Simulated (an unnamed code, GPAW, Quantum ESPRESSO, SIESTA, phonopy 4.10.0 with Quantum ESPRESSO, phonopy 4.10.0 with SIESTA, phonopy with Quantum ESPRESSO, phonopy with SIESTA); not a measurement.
## Sr3Hf (Pm-3m): zone-centre modes from displaced atoms

Aim: the zone-centre modes of Sr3Hf (Pm-3m) from the forces on displaced atoms, in more than one program.

Main program and level: Quantum ESPRESSO 7.5; DFT LDA, plane waves, GBRV ultrasoft pseudopotentials (first level).

The structure was built from a prototype and need not be the compound's stable phase.

## 1. The structure

Symmetry: Pm-3m, No. 221, cubic system. Conventional cell: a = 5.644 Å, b = 5.644 Å, c = 5.644 Å, α = 90.00°, β = 90.00°, γ = 90.00°. Nearest to Hf lie 12 Sr at 3.99 Å. Sr has 8 Sr at 3.99 Å and 4 Hf at 3.99 Å nearest. Farther neighbours are not listed.

## 2. A first look

A cheap run with smearing and empty bands tells whether the crystal has a gap, which sets the smearing width and the k meshes later on.

This step: DFT LDA, scalar-relativistic, plane waves, PAW; PAW set soft_1 (unnamed code).

input.yaml

```yaml
crystal:
  lattice:
    - [5.64420792, 0.0, 0.0]
    - [0.0, 5.64420792, 0.0]
    - [0.0, 0.0, 5.64420792]
  atoms:
    - { symbol: Hf, position: [0.0, 0.0, 0.0] }
    - { symbol: Sr, position: [0.0, 0.5, 0.5] }
    - { symbol: Sr, position: [0.5, 0.0, 0.5] }
    - { symbol: Sr, position: [0.5, 0.5, 0.0] }
kpoints:
  mp_grid: { grid: [4, 4, 4] }
hamiltonian:
  xc: lda
  pseudopotentials: { kind: paw, paw: { folder: soft_1 }, xc_functional: pbe }
scf:
  occupations: { method: gaussian, width: 0.1 }
output:
  forces: true
  stress: true
  eigenvalues: true
```

The run is started by

```console
$ dft run input.yaml --threads 4 --pin off --max-ram 9216MiB --backend cpu --events-out ev --progress --plain --runs-dir out
```

Planned after this: the level's own cell, Quantum ESPRESSO LDA; forces on displaced atoms, Quantum ESPRESSO LDA (own cell); from forces to phonons, Quantum ESPRESSO LDA (own cell); the level's own cell, SIESTA LDA DZP; displaced cells, SIESTA LDA DZP (own cell); force constants by phonopy, SIESTA LDA DZP (own cell); side by side: Quantum ESPRESSO LDA GBRV ultrasoft 40 (own cell) and SIESTA LDA DZP (own cell); displaced cells, GPAW LDA dzp; displaced cells, SIESTA LDA DZP; force constants by phonopy, SIESTA LDA DZP; side by side: Quantum ESPRESSO LDA GBRV ultrasoft 40 (own cell) and SIESTA LDA DZP; the ladder. Settings of the main run: X LDA, P GBRV ultrasoft, cutoff 40 Ry, smearing width 0.00735 Ry, 8×8×8 k-mesh, own relaxed cell on, 1×1×1 supercell, displacement 0.02 Å, n displaced cells 2.

What does the calculation give for the highest and lowest optical mode, Quantum ESPRESSO LDA GBRV ultrasoft 40 (own cell); and highest optical zone-centre mode (first level)?

With Quantum ESPRESSO LDA the optical modes of Sr3Hf at the zone centre run from 80 to 134 cm⁻¹, so it is stable at Γ. In the first level's cell, SIESTA LDA DZP misses Quantum ESPRESSO LDA GBRV ultrasoft 40 by 24 % of its highest frequency (root mean square). Each in its own relaxed cell, SIESTA LDA DZP misses Quantum ESPRESSO LDA GBRV ultrasoft 40 by 9.6 % of its highest frequency (root mean square).

```
highest and lowest optical mode, Quantum ESPRESSO LDA GBRV ultrasoft 40 (own cell) : 134 and 80 cm⁻¹
highest and lowest optical mode, SIESTA LDA DZP (own cell)                         : 144 and 61 cm⁻¹
highest and lowest optical mode, SIESTA LDA DZP                                    : 180 and 106 cm⁻¹
highest optical zone-centre mode (no LO-TO term) (first level)                     : 134.5 cm⁻¹
```

No phonons were obtained from GPAW LDA dzp. No row of the table has an imaginary mode at the zone centre; other wavevectors were not solved. These are harmonic frequencies at zero temperature: anharmonic shifts and linewidths and thermal expansion are left out. Spin-orbit coupling is left out, which can matter for the heavy elements here. In a metal the frequencies hang on the k mesh and the smearing, most of all near Kohn anomalies. The unnamed code's run uses PAW files made for PBE under another functional. The structure is a hypothetical one, built on a prototype. The electrons are smeared by 0.1 eV in the forces, which acts like an electron temperature; in a metal or semimetal, modes can move by several per cent with it and with the k mesh.

Measured cost of this study's runs, whether or not they are used above (LDA, Sr3Hf, 4 atoms), on shared hosts:

| program | run | k-mesh | cutoff | basis | supercell | hardware | runs | wall time |
| --- | --- | --- | --- | --- | --- | --- | --- | --- |
| unnamed code | SCF | 4×4×4 | 420 eV | – | – | 4 threads of Arm Neoverse V2 | 1 | 1.4 s |

[Host names and launcher messages were left out of these logs when they were recorded.]

[Logs are printed without paths, hosts, clocks, repeated set-up lines and the standing remarks that a program may print on its own settings, such as how far it seeks lower states.]

[Hosts, paths, dates, database ids (printed as entryN), source tags and the programs' standing remarks are cut or masked in the printed files.]
